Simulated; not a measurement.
## Metal on semiconductor: Si/CdCl2/Ca

Is Si/CdCl2/Ca a contact for electrons or for holes? The semiconductor is Si diamond(111), undoped, with its far face capped by hydrogen, and the metal is Ca fcc(111), with CdCl2 1T layers between them (two layers in the relaxed core). After relaxation the nearest pair at the metal is Ca–Cl at 2.80 Å, along the normal. The common net has a side of 3.86 Å, which strains the semiconductor by -0.2 %, the layer between by +0.0 % and the metal by -1.1 %, against typed lattice constants near PBE's. The first steps treat the bulk crystals alone.

Program: an electronic-structure code. Level of theory: PBE+D3(BJ) DFT, plane waves, PAW files, in the first sound run; inputs show where later runs differ. Results are calculated unless marked as measured.

## 1. The structure

The structure is trigonal, space group R-3m (No. 166). Conventional cell: a = 3.860 Å, b = 3.860 Å, c = 9.488 Å, α = 90.00°, β = 90.00°, γ = 120.00°. Si has 4 Si at 2.36 to 2.37 Å nearest.

## 2. Layer spacing of the electrode, 6 atoms, electrode Si diamond(111)

The electrode is held to the junction's net and relaxed along the normal; its spacing is used for the ideal lead layers.

Contents of input.yaml:

```yaml
crystal:
  lattice:
    - [3.86, 0.0, 0.0]
    - [-1.93, 3.3428580586, 0.0]
    - [0.0, 0.0, 9.4878191746]
  atoms:
    - { symbol: Si, position: [0.0, 0.0, 0.0] }
    - { symbol: Si, position: [0.0, 0.0, 0.25] }
    - { symbol: Si, position: [0.3333333333, 0.6666666667, 0.3333333333] }
    - { symbol: Si, position: [0.3333333333, 0.6666666667, 0.5833333333] }
    - { symbol: Si, position: [0.6666666667, 0.3333333333, 0.6666666667] }
    - { symbol: Si, position: [0.6666666667, 0.3333333333, 0.9166666667] }
kpoints:
  mp_grid: { grid: [12, 12, 3] }
scf:
  occupations: { method: fermi_dirac, width: 0.1 }
  max_iter: 150
hamiltonian:
  xc: pbe
  dispersion: d3bj
relax:
  f_tol: 0.01
  max_steps: 40
  cell: { fix: [a, b, angles] }
```

Launch:

```console
$ dft run input.yaml --threads 4 --pin off --max-ram 12288MiB --backend cpu --events-out ev --progress --plain --runs-dir out
```

Numbers of over 12 decimals in the logs are rounded to 6 here.

What it wrote:

```text
Engine: dft, aarch64-unknown-linux-gnu
Pseudopotentials: kind: paw
Pseudopotential: Si, paw, valence charge 4, recommended cutoff 420 eV (normal), Si.paw
Functional definition: PBE
  parameter kappa = 0.804
  parameter beta = 0.066725
  exchange = pbe_x(kappa = kappa, mu = beta*pi^2/3)
  correlation = pbe_c(beta = beta)
Crystal: 6 atoms, lattice volume = 122.425 Å³
Basis set: ecut = 420 eV, 2431 PW (Γ), exchange–correlation on 54×54×128 points (8 copies of the dense FFT grid, shifted against one another)
Bands: 18, of which v1, the nominal top of the filled ones, is band 12 counted from 1 (11 counted from 0)
Symmetry: 36 space group operations
Space group: R-3m (ITA 166), of the structure as read, at distance tolerance 5.0e-5 Å
k-points: 50 of 432
Non-local potential: Si, projectors of the file, l = 0: 2, l = 1: 2, l = 2: 2
PAW form: soft (Blöchl's): semilocal exchange-correlation on the pseudo side does not see the compensation charge
PAW one-centre angular grid: Si, 110 points (default); XC on 64 Gauss nodes
Initial density: superposition of atomic densities (neutral atoms: chi_scale 0, normalization atom), corrected by the library's trained network
Initial wavefunctions: pseudopotential atomic-orbital guess
Functional: x = pbe(κ = 0.804, μ = 0.219515), c = pbe(β = 0.066725)
SCF iter   1: F=—  HF=-3816.709932 eV  |F-HF|=—  |Δ(HF+E_count)|=         —  Δρ=1.27e-3  dr2=1.28e-3  ethr=1.77e-3  ⟨swp⟩=6.6  Hψ=5609  notcnv=0
preconditioner: auto → Resta (q_TF=auto, 2.079 Å⁻¹)  ε∞=5.4  [insulator: Δε(μ)=0.729 eV  Ē_g=7.840 eV  σ=0.100 eV  W_gap=0.94  n_scr=24 (ndim 8)  ℏωp=16.4 eV  f_vac=0.000  D(μ)=0.04/eV (n_scr^D=0)  ε∞_Penn≈5.4]
SCF iter   2: F=—  HF=-3816.710919 eV  |F-HF|=—  |Δ(HF+E_count)|=   9.87e-4  Δρ=6.83e-4  dr2=3.87e-4  ethr=5.35e-6  ⟨swp⟩=2.3  Hψ=1817  notcnv=0
SCF iter   3: F=—  HF=-3816.711078 eV  |F-HF|=—  |Δ(HF+E_count)|=   1.58e-4  Δρ=8.38e-5  dr2=1.06e-5  ethr=1.61e-6  ⟨swp⟩=2.0  Hψ=1500  notcnv=0
SCF iter   4: F=—  HF=-3816.711087 eV  |F-HF|=—  |Δ(HF+E_count)|=   9.10e-6  Δρ=2.13e-5  dr2=9.48e-7  ethr=4.43e-8  ⟨swp⟩=2.0  Hψ=1500  notcnv=0
iter 5 did not close the SCF: its close was put off for the readings that it lacked (scf_convergence_deferred on its scf_iter line)
SCF iter   5: F=-3816.711088 eV  HF=-3816.711088 eV  |F-HF|=2.52e-8  |Δ(HF+E_count)|=   8.30e-7  Δρ=4.68e-6  dr2=1.49e-8  ethr=3.95e-9  ⟨swp⟩=2.0  Hψ=1494  notcnv=0
SCF iter   6: F=-3816.711088 eV  HF=-3816.711088 eV  |F-HF|=7.50e-11  |Δ(HF+E_count)|=   2.95e-8  Δρ=1.58e-6  dr2=2.02e-9  ethr=6.22e-11  ⟨swp⟩=2.1  Hψ=3024  notcnv=0
SCF 1 converged in 6 iterations: F = -3816.711088 eV  dr2 = 2.02e-9
  greatest PAW one-centre occupation: 0.633 electrons in one spin orbital (limit 2), on the Si atom at site 5 (counted from 0), in its partial waves of l = 0
relax step   1: F+E_penalty+E_count = -3816.71108784 eV  Δ(F+E_penalty+E_count) = +0.000e0 eV  max|allowed force component| = 3.573e-2 eV/Å  Δτ_max = 0.0000 Å  P = -2.082 GPa  Ω = 122.425 Å³  fix = [a, b, alpha, beta, gamma]  reactions: a -1.848, b -1.848 GPa  (6 SCF iters, dr2 threshold 1.00e-7 eV, accepted)
Crystal: 6 atoms, lattice volume = 120.825 Å³
Basis set: ecut = 420 eV, 2347 PW (Γ), exchange–correlation on 54×54×128 points (8 copies of the dense FFT grid, shifted against one another)
Initial density: handed on by an earlier stage of this run
Initial wavefunctions: those handed on with the density
iter 1 solved again at ethr=8.22e-6 eV; its pass at ethr=3.10e-3 eV (dr2=1.97e-3 eV) is discarded
SCF iter   1: F=—  HF=-3816.724269 eV  |F-HF|=—  |Δ(HF+E_count)|=         —  Δρ=1.22e-3  dr2=2.61e-3  ethr=8.22e-6  ⟨swp⟩=2.4  Hψ=5923  notcnv=0
preconditioner: auto → Resta (q_TF=auto, 2.084 Å⁻¹)  ε∞=5.4  [insulator: Δε(μ)=0.611 eV  Ē_g=7.889 eV  σ=0.100 eV  W_gap=0.89  n_scr=24 (ndim 8)  ℏωp=16.5 eV  f_vac=0.000  D(μ)=0.05/eV (n_scr^D=0)  ε∞_Penn≈5.4]
SCF iter   2: F=—  HF=-3816.723606 eV  |F-HF|=—  |Δ(HF+E_count)|=   6.63e-4  Δρ=6.73e-4  dr2=8.19e-4  ethr=8.22e-6  ⟨swp⟩=1.8  Hψ=1288  notcnv=0
SCF iter   3: F=—  HF=-3816.723374 eV  |F-HF|=—  |Δ(HF+E_count)|=   2.32e-4  Δρ=7.79e-5  dr2=9.62e-6  ethr=3.41e-6  ⟨swp⟩=2.4  Hψ=1421  notcnv=0
SCF iter   4: F=—  HF=-3816.723388 eV  |F-HF|=—  |Δ(HF+E_count)|=   1.44e-5  Δρ=1.12e-5  dr2=1.45e-7  ethr=2.50e-9  ⟨swp⟩=5.0  Hψ=3355  notcnv=0
SCF iter   5: F=-3816.723389 eV  HF=-3816.723389 eV  |F-HF|=1.72e-8  |Δ(HF+E_count)|=   3.01e-7  Δρ=2.66e-6  dr2=6.33e-9  ethr=6.05e-10  ⟨swp⟩=2.0  Hψ=3200  notcnv=0
SCF 2 converged in 5 iterations: F = -3816.723389 eV  dr2 = 6.33e-9
  greatest PAW one-centre occupation: 0.634 electrons in one spin orbital (limit 2), on the Si atom at site 5 (counted from 0), in its partial waves of l = 0
relax step   2: F+E_penalty+E_count = -3816.72338874 eV  Δ(F+E_penalty+E_count) = -1.230e-2 eV  max|allowed force component| = 6.321e-2 eV/Å  Δτ_max = 0.0066 Å  P = -0.983 GPa  Ω = 120.825 Å³  energy of the carried Pulay correction = +2.192e-4 eV  fix = [a, b, alpha, beta, gamma]  reactions: a -1.351, b -1.351 GPa  (5 SCF iters, dr2 threshold 6.00e-7 eV, accepted)
Crystal: 6 atoms, lattice volume = 120.805 Å³
iter 1 solved again at ethr=5.95e-8 eV; its pass at ethr=3.10e-3 eV (dr2=1.43e-5 eV) is discarded
SCF iter   1: F=—  HF=-3816.723831 eV  |F-HF|=—  |Δ(HF+E_count)|=         —  Δρ=1.52e-4  dr2=1.93e-5  ethr=5.95e-8  ⟨swp⟩=2.9  Hψ=5968  notcnv=0
preconditioner: auto → Resta (q_TF=auto, 2.084 Å⁻¹)  ε∞=5.4  [insulator: Δε(μ)=0.607 eV  Ē_g=7.887 eV  σ=0.100 eV  W_gap=0.89  n_scr=24 (ndim 8)  ℏωp=16.6 eV  f_vac=0.000  D(μ)=0.05/eV (n_scr^D=0)  ε∞_Penn≈5.4]
SCF iter   2: F=—  HF=-3816.723834 eV  |F-HF|=—  |Δ(HF+E_count)|=   3.22e-6  Δρ=8.51e-5  dr2=5.94e-6  ethr=5.95e-8  ⟨swp⟩=1.0  Hψ=900  notcnv=0
SCF iter   3: F=-3816.723834 eV  HF=-3816.723834 eV  |F-HF|=1.74e-8  |Δ(HF+E_count)|=   3.91e-7  Δρ=5.74e-6  dr2=4.60e-8  ethr=1.04e-9  ⟨swp⟩=3.2  Hψ=3597  notcnv=0
SCF 3 converged in 3 iterations: F = -3816.723834 eV  dr2 = 4.60e-8
relax step   3: F+E_penalty+E_count = -3816.72383371 eV  Δ(F+E_penalty+E_count) = -4.450e-4 eV  max|allowed force component| = 1.118e-2 eV/Å  Δτ_max = 0.0019 Å  P = -0.964 GPa  Ω = 120.805 Å³  energy of the carried Pulay correction = +2.220e-4 eV  fix = [a, b, alpha, beta, gamma]  reactions: a -1.431, b -1.431 GPa  (3 SCF iters, dr2 threshold 2.50e-7 eV, accepted)
[...]
relax step   4: F+E_penalty+E_count = -3816.72384714 eV  Δ(F+E_penalty+E_count) = -1.343e-5 eV  max|allowed force component| = 5.047e-4 eV/Å  Δτ_max = 0.0005 Å  P = -0.968 GPa  Ω = 120.811 Å³  energy of the carried Pulay correction = +2.210e-4 eV  fix = [a, b, alpha, beta, gamma]  reactions: a -1.452, b -1.452 GPa  (3 SCF iters, dr2 threshold 7.81e-9 eV, accepted)
Initial wavefunctions: pseudopotential atomic-orbital guess (no wavefunctions were taken with the density)
iter 1 solved again at ethr=5.20e-8 eV; its pass at ethr=3.10e-3 eV (dr2=1.25e-5 eV) is discarded
SCF iter   1: F=—  HF=-3816.723651 eV  |F-HF|=—  |Δ(HF+E_count)|=         —  Δρ=9.66e-6  dr2=1.36e-8  ethr=5.20e-8  ⟨swp⟩=3.2  Hψ=8318  notcnv=0
SCF iter   2: F=—  HF=-3816.723657 eV  |F-HF|=—  |Δ(HF+E_count)|=   5.76e-6  Δρ=5.03e-6  dr2=3.92e-9  ethr=5.66e-11  ⟨swp⟩=2.2  Hψ=1524  notcnv=0
SCF iter   3: F=—  HF=-3816.723657 eV  |F-HF|=—  |Δ(HF+E_count)|=   5.89e-8  Δρ=4.99e-7  dr2=2.12e-10  ethr=1.63e-11  ⟨swp⟩=2.0  Hψ=1500  notcnv=0
SCF iter   4: F=-3816.723657 eV  HF=-3816.723657 eV  |F-HF|=6.68e-11  |Δ(HF+E_count)|=  2.31e-10  Δρ=2.53e-7  dr2=4.80e-11  ethr=1.00e-12  ⟨swp⟩=4.0  Hψ=2906  notcnv=0
SCF 5 converged in 4 iterations: F = -3816.723657 eV  dr2 = 4.80e-11
relax step   5: F+E_penalty+E_count = -3816.72365699 eV  Δ(F+E_penalty+E_count) = +1.901e-4 eV  max|allowed force component| = 5.318e-4 eV/Å  Δτ_max = 0.0000 Å  P = -0.971 GPa  Ω = 120.811 Å³  fix = [a, b, alpha, beta, gamma]  reactions: a -1.454, b -1.454 GPa  stress off target by 5.03e-3 GPa on what of the cell is left free  SCF on the basis re-selected at this cell (its energy is not comparable with the rows above)  (4 SCF iters)
basis re-selected at this cell: Δ(F+E_penalty+E_count) = +1.901e-4 eV, ΔP = -0.003 GPa vs the last step (what re-selecting the basis moved, of the pressure what is left beyond the Pulay correction that the steps carried, after the strain that the cell walked since its last selection, with what the two solves' SCF thresholds leave and, on support functions, any second-order correction that the steps lacked; it is no m [...]
SCF converged after 4 iterations
Free energy (F): -3816.723657 eV
Harris-Foulkes:  -3816.723657 eV  (|F-HF|=6.68e-11)
Internal energy: -3816.721035 eV  (E = F + TS)
E sigma→0 (E₀):  -3816.722346 eV
Entropy (-TS):   -0.002622 eV (-0.437 meV/atom)
Fermi energy:    6.475996 eV
--- Per-component energies (eV) ---
  E_band       = 26.930542
  E_kinetic    = 241.960924
  E_local      = -165.481548  (includes V_loc(G=0)·N_el)
  E_nonlocal   = 155.859406
  E_hartree    = 44.934867
  E_xc         = -331.057509
  E_vxc        = -280.365053  (∫ρ·V_xc dr)
  E_paw        = -3076.766518  (= ΣΔE_a)
  E_vpaw       = -14.912988  (= ΣTr[D̂ρ^β])
  E_aug_tail   = 0.000036  (compensation charges beyond the density's cutoff)
  E_ewald      = -684.295883
  E_disp       = -1.874809  (pairwise vdW)
  E_smearing   = -0.002622  (= −TS)
  E_closure    = 0.000000  (closes the sum)
  Σ components = -3816.723657   (vs F -3816.723657, Δ=0.00e0)
--- Forces (eV/Å), atoms counted from 1 ---
  atom   1  Si     0.00000000    -0.00000000    -0.00053176
  atom   2  Si     0.00000000     0.00000000     0.00053176
  atom   3  Si    -0.00000000    -0.00000000    -0.00053176
  atom   4  Si     0.00000000     0.00000000     0.00053176
  atom   5  Si    -0.00000000    -0.00000000    -0.00053176
  atom   6  Si     0.00000000     0.00000000     0.00053176
  max |Σ_I F_I| component: 1.23e-17 eV/Å
--- Stress (GPa, compression-positive) ---
       -1.453985      -0.000000      -0.000000
        0.000000      -1.453985       0.000000
       -0.000000       0.000000      -0.005027
  P = ⅓ Tr σ = -0.9710 GPa (-9.710 kbar)
--- Relaxed structure (4 steps of the walk, 4 accepted, 1 SCFs on fresh bases) ---
  F+E_penalty+E_count = -3816.72365699 eV   max|allowed force component| = 5.318e-4 eV/Å   (the final SCF, on the basis selected at the relaxed cell)
  cell:  # Å, volume = 120.8111 Å³
    - [3.860000, 0, 0]
    - [-1.930000, 3.342858, 0]
    - [0, 0, 9.362713]
  atoms:
    - { symbol: Si, position: [0, 0, -0.000447295] }
    - { symbol: Si, position: [0, 0, 0.250447] }
    - { symbol: Si, position: [0.333333, 0.666667, 0.332886] }
    - { symbol: Si, position: [0.333333, 0.666667, 0.583781] }
    - { symbol: Si, position: [0.666667, 0.333333, 0.666219] }
    - { symbol: Si, position: [0.666667, 0.333333, 0.917114] }
```

Wall time 7.1 s (4 threads of Arm Neoverse V1, shared host); peak memory 0.45 GiB; 27 s of CPU time.

The steps of the relaxation:

```csv
step,energy less that of the first step (eV),largest force component (eV/Å),pressure (GPa),volume (Å³)
1,0.0000,0.0357,-2.08,122.43
2,-0.0123,0.0632,-0.98,120.82
3,-0.0127,0.0112,-0.96,120.80
4,-0.0128,0.0005,-0.97,120.81
5*,-0.0126,0.0005,-0.97,120.81
```

Relaxation steps marked * repeat the geometry before them on a plane-wave basis chosen anew for their cell, so energy and pressure can jump there.

The run keeps the 36 symmetry operations that it works with, so distortions that break them were not tested.

```csv
"conventional cell, symmetrised",before,after,change
a (Å),3.860,3.860,-0.0 %
b (Å),3.860,3.860,-0.0 %
c (Å),9.488,9.363,-1.3 %
volume (Å³/atom),20.40,20.14,-1.3 %
```

The relaxed structure:

```xyz
6
Lattice="3.8600 0.0000 0.0000 -1.9300 3.3429 0.0000 0.0000 0.0000 9.3627" Properties=species:S:1:pos:R:3 pbc="T T T"
Si    0.0000    0.0000   -0.0042
Si    0.0000    0.0000    2.3449
Si    0.0000    2.2286    3.1167
Si    0.0000    2.2286    5.4658
Si    1.9300    1.1143    6.2376
Si    1.9300    1.1143    8.5867
```

Numbers from this step:

```yaml
free_energy: -3816.7237 eV
fermi_energy: 6.476 eV
pressure: -0.9710 GPa
```

The relaxation ends with a largest force component of 5.3e-4 eV/Å.

## 3. Layer spacing of the electrode, 3 atoms, electrode Ca fcc(111)

System of this step: Ca. The structure is trigonal, space group R-3m (No. 166). The conventional cell has a = 3.860 Å, b = 3.860 Å, c = 9.635 Å, α = 90.00°, β = 90.00°, γ = 120.00°. Nearest to Ca lie 12 Ca at 3.86 to 3.91 Å.

The electrode is held to the junction's net and relaxed along the normal; its spacing is used for the ideal lead layers.

input.yaml, the sections that differ from step 2:

```yaml
crystal:
  lattice:
    - [3.86, 0.0, 0.0]
    - [-1.93, 3.3428580586, 0.0]
    - [0.0, 0.0, 9.6350434932]
  atoms:
    - { symbol: Ca, position: [0.0, 0.0, 0.0] }
    - { symbol: Ca, position: [0.3333333333, 0.6666666667, 0.3333333333] }
    - { symbol: Ca, position: [0.6666666667, 0.3333333333, 0.6666666667] }
# kpoints, scf, hamiltonian, relax: as in step 2
```

What it wrote:

```text
[...]
Crystal: 3 atoms, lattice volume = 124.325 Å³
Basis set: ecut = 420 eV, 2493 PW (Γ), exchange–correlation on 54×54×144 points (8 copies of the dense FFT grid, shifted against one another)
Bands: 19, of which v1, the nominal top of the filled ones, is band 15 counted from 1 (14 counted from 0)
Symmetry: 36 space group operations
[...]
k-points: 50 of 432
[...]
SCF iter   1: F=—  HF=-5451.338749 eV  |F-HF|=—  |Δ(HF+E_count)|=         —  Δρ=7.42e-4  dr2=6.24e-4  ethr=1.77e-3  ⟨swp⟩=8.4  Hψ=11300  notcnv=0
automatic band count: the SCF goes on with 23 bands, as 19 were too few: the levels above may hold too much charge
[...]
SCF iter   2: F=—  HF=-5451.340014 eV  |F-HF|=—  |Δ(HF+E_count)|=   1.27e-3  Δρ=4.02e-4  dr2=1.58e-4  ethr=2.08e-6  ⟨swp⟩=2.5  Hψ=2360  notcnv=0
[...]
SCF iter   6: F=-5451.340235 eV  HF=-5451.340235 eV  |F-HF|=3.35e-10  |Δ(HF+E_count)|=   1.02e-8  Δρ=2.74e-6  dr2=1.59e-8  ethr=3.33e-10  ⟨swp⟩=4.0  Hψ=3078  notcnv=0
SCF 1 converged in 6 iterations: F = -5451.340235 eV  dr2 = 1.59e-8
[...]
relax step   1: F+E_penalty+E_count = -5451.34023465 eV  Δ(F+E_penalty+E_count) = +0.000e0 eV  max|allowed force component| = 2.058e-25 eV/Å  Δτ_max = 0.0000 Å  P = -0.556 GPa  Ω = 124.325 Å³  fix = [a, b, alpha, beta, gamma]  reactions: a -0.290, b -0.290 GPa  (6 SCF iters, dr2 threshold 1.00e-7 eV, accepted)
Crystal: 3 atoms, lattice volume = 122.704 Å³
Basis set: ecut = 420 eV, 2431 PW (Γ), exchange–correlation on 54×54×144 points (8 copies of the dense FFT grid, shifted against one another)
Bands: 23, of which v1, the nominal top of the filled ones, is band 15 counted from 1 (14 counted from 0)
[...]
SCF iter   4: F=-5451.348808 eV  HF=-5451.348808 eV  |F-HF|=2.07e-8  |Δ(HF+E_count)|=   1.40e-8  Δρ=8.17e-6  dr2=1.12e-7  ethr=1.00e-9  ⟨swp⟩=4.0  Hψ=3427  notcnv=0
SCF 2 converged in 4 iterations: F = -5451.348808 eV  dr2 = 1.12e-7
relax step   2: F+E_penalty+E_count = -5451.34880778 eV  Δ(F+E_penalty+E_count) = -8.573e-3 eV  max|allowed force component| = 5.673e-27 eV/Å  Δτ_max = 0.0000 Å  P = -0.337 GPa  Ω = 122.704 Å³  energy of the carried Pulay correction = +6.449e-5 eV  fix = [a, b, alpha, beta, gamma]  reactions: a -0.212, b -0.212 GPa  (4 SCF iters, dr2 threshold 3.00e-7 eV, accepted)
Crystal: 3 atoms, lattice volume = 120.802 Å³
Basis set: ecut = 420 eV, 2347 PW (Γ), exchange–correlation on 54×54×144 points (8 copies of the dense FFT grid, shifted against one another)
[...]
SCF iter   4: F=-5451.352099 eV  HF=-5451.352099 eV  |F-HF|=3.18e-8  |Δ(HF+E_count)|=   1.00e-7  Δρ=9.88e-6  dr2=1.51e-7  ethr=1.00e-9  ⟨swp⟩=3.0  Hψ=3894  notcnv=0
SCF 3 converged in 4 iterations: F = -5451.352099 eV  dr2 = 1.51e-7
relax step   3: F+E_penalty+E_count = -5451.35209897 eV  Δ(F+E_penalty+E_count) = -3.291e-3 eV  max|allowed force component| = 1.626e-26 eV/Å  Δτ_max = 0.0000 Å  P = -0.058 GPa  Ω = 120.802 Å³  energy of the carried Pulay correction = +1.413e-4 eV  fix = [a, b, alpha, beta, gamma]  reactions: a -0.115, b -0.115 GPa  (4 SCF iters, dr2 threshold 3.00e-7 eV, accepted)
[...]
relax step   4: F+E_penalty+E_count = -5451.35212033 eV  Δ(F+E_penalty+E_count) = -2.136e-5 eV  max|allowed force component| = 1.166e-26 eV/Å  Δτ_max = 0.0000 Å  P = -0.083 GPa  Ω = 120.968 Å³  energy of the carried Pulay correction = +1.345e-4 eV  fix = [a, b, alpha, beta, gamma]  reactions: a -0.124, b -0.124 GPa  (4 SCF iters, dr2 threshold 7.95e-9 eV, accepted)
Basis set: ecut = 420 eV, 2347 PW (Γ), exchange–correlation on 54×54×128 points (8 copies of the dense FFT grid, shifted against one another)
[...]
SCF iter   5: F=-5451.351990 eV  HF=-5451.351990 eV  |F-HF|=9.09e-13  |Δ(HF+E_count)|=  1.55e-11  Δρ=4.53e-8  dr2=2.76e-12  ethr=1.00e-12  ⟨swp⟩=5.1  Hψ=4029  notcnv=0
SCF 5 converged in 5 iterations: F = -5451.351990 eV  dr2 = 2.76e-12
relax step   5: F+E_penalty+E_count = -5451.35198964 eV  Δ(F+E_penalty+E_count) = +1.307e-4 eV  max|allowed force component| = 1.278e-26 eV/Å  Δτ_max = 0.0000 Å  P = -0.084 GPa  Ω = 120.968 Å³  fix = [a, b, alpha, beta, gamma]  reactions: a -0.124, b -0.124 GPa  stress off target by 2.97e-3 GPa on what of the cell is left free  SCF on the basis re-selected at this cell (its energy is not comparable with the rows above)  (5 SCF iters)
[...]
SCF converged after 5 iterations
Free energy (F): -5451.351990 eV
[...]
Internal energy: -5451.236940 eV  (E = F + TS)
E sigma→0 (E₀):  -5451.294465 eV
Entropy (-TS):   -0.115050 eV (-38.350 meV/atom)
Fermi energy:    5.272493 eV
[...]
--- Stress (GPa, compression-positive) ---
       -0.123859       0.000000       0.000000
       -0.000000      -0.123859      -0.000000
        0.000000      -0.000000      -0.002966
  P = ⅓ Tr σ = -0.0836 GPa (-0.836 kbar)
--- Relaxed structure (4 steps of the walk, 4 accepted, 1 SCFs on fresh bases) ---
[...]
cell:  # Å, volume = 120.9681 Å³
    - [3.860000, 0, 0]
    - [-1.930000, 3.342858, 0]
    - [0, 0, 9.374880]
  atoms:
    - { symbol: Ca, position: [0, 0, 0] }
    - { symbol: Ca, position: [0.333333, 0.666667, 0.333333] }
    - { symbol: Ca, position: [0.666667, 0.333333, 0.666667] }
```

The job ended after 7.4 s (4 threads; peak memory 0.46 GiB; 28 s of CPU time).

Relaxation path:

```csv
step,energy less that of the first step (eV),largest force component (eV/Å),pressure (GPa),volume (Å³)
1,0.0000,0.0000,-0.56,124.33
2,-0.0086,0.0000,-0.34,122.70
3,-0.0119,0.0000,-0.06,120.80
4,-0.0119,0.0000,-0.08,120.97
5*,-0.0118,0.0000,-0.08,120.97
```

Relaxation steps marked * repeat the geometry before them on a plane-wave basis chosen anew for their cell, so energy and pressure can jump there.

Forces are held to the 36 operations that the run works with; a distortion that breaks them can't arise in this run.

```csv
"conventional cell, symmetrised",before,after,change
a (Å),3.860,3.860,-0.0 %
b (Å),3.860,3.860,-0.0 %
c (Å),9.635,9.375,-2.7 %
volume (Å³/atom),41.44,40.32,-2.7 %
```

Final coordinates:

```xyz
3
Lattice="3.8600 0.0000 0.0000 -1.9300 3.3429 0.0000 0.0000 0.0000 9.3749" Properties=species:S:1:pos:R:3 pbc="T T T"
Ca    0.0000    0.0000    0.0000
Ca    0.0000    2.2286    3.1250
Ca    1.9300    1.1143    6.2499
```

Numbers from this step:

* free energy: -5451.3520 eV
* Fermi energy: 5.272 eV
* pressure: -0.08356 GPa

(Part 1 of 4 ends here.)

[Logs are printed without paths, hosts, clocks, repeated set-up lines and the standing remarks that a program may print on its own settings, such as how far it seeks lower states.]

[Hosts, paths, dates, database ids (printed as entryN), source tags and the programs' standing remarks are cut or masked in the printed files.]
